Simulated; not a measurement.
Consider ZnGaAsSe (zincblende [110] superlattice) (Pmn2_1).

The structure was built from a prototype and need not be the compound's stable phase.

```yaml
crystal:
  lattice:
    - [3.94749, 0.00000, 0.00000]
    - [0.00000, 5.58685, -0.00005]
    - [0.00000, -0.00006, 7.91266]
  atoms:
    - { symbol: Zn, position: [0.00000, 0.00237, 0.11959] }
    - { symbol: Se, position: [0.50000, 0.25716, 0.12689] }
    - { symbol: Zn, position: [0.50000, 0.50245, 0.38100] }
    - { symbol: Se, position: [0.00000, 0.75718, 0.37373] }
    - { symbol: Ga, position: [0.00000, 0.99706, 0.63388] }
    - { symbol: As, position: [0.50000, 0.24341, 0.62079] }
    - { symbol: Ga, position: [0.50000, 0.49701, 0.86677] }
    - { symbol: As, position: [0.00000, 0.74337, 0.87979] }
```

The structure was relaxed with LDA. The runs that relaxed it are not among those shown.

Gaps computed with an electronic-structure code without a self-energy: LDA 0.79 eV, LDA+SOC 0.71 eV and HSE06 2.03 eV.

What gap should G0W0 on LDA give (4×4×2 mesh, 338 empty bands, screening to 90 eV, PAW set soft_1 files)?

About 1.76 eV: on its mesh the run moves the gap from 0.78 eV by +0.98 eV. Among the scalar-relativistic levels given, HSE06 is nearest (+0.27 eV). Spin-orbit coupling is not in that value; its −0.08 eV at the LDA level would bring it to about 1.68 eV. Bands and cutoff are finite, so the gap is not at the basis limit. The miss can reach some tenths of an eV and take either sign; the mesh is an error of its own. The 4×4×2 mesh is coarse for this cell (its supercell is 16 Å along the shortest edge). The RPA ε∞ on it, from the LDA start, is 19.13, 22.09 and 26.94; such meshes misread the long-range screening, most where the gap is narrow. The many-body steps are scalar-relativistic: spin-orbit coupling is not in them. The program marks a band-edge row as in doubt, so the gap is less sure than its digits.

Measured cost of this study's runs, whether or not they are used above (ZnGaAsSe, 8 atoms, cutoff 420 eV), all on 4 threads of Arm Neoverse V1, shared host:

| run | level | k-mesh | empty bands | screening cutoff | frequencies | wall time |
| --- | --- | --- | --- | --- | --- | --- |
| SCF and bands | LDA | 6×4×4 | – | – | – | 36 s |
| G0W0 | LDA | 4×4×2 | 338 | 90 eV | contour deformation | 8.3 min |
| SCF and bands | HSE06 | 4×4×2 | – | – | – | 2.9 min |
| SCF and bands | LDA, spin-orbit | 6×4×4 | – | – | – | 2.4 min |

[Paths, hosts, dates, memory and timing lines, banners, echoed tables and standing remarks are left out of the program output.]

[Logs are printed without paths, hosts, clocks, repeated set-up lines and the standing remarks that a program may print on its own settings, such as how far it seeks lower states.]

[Runs of the session that timed out or met a known fault of the program may be left out.]

[Cells called generated may have been cut or substituted from an entry of the Crystallography Open Database or the Materials Project.]

[Hosts, paths, dates, database ids (printed as entryN), source tags and the programs' standing remarks are cut or masked in the printed files.]
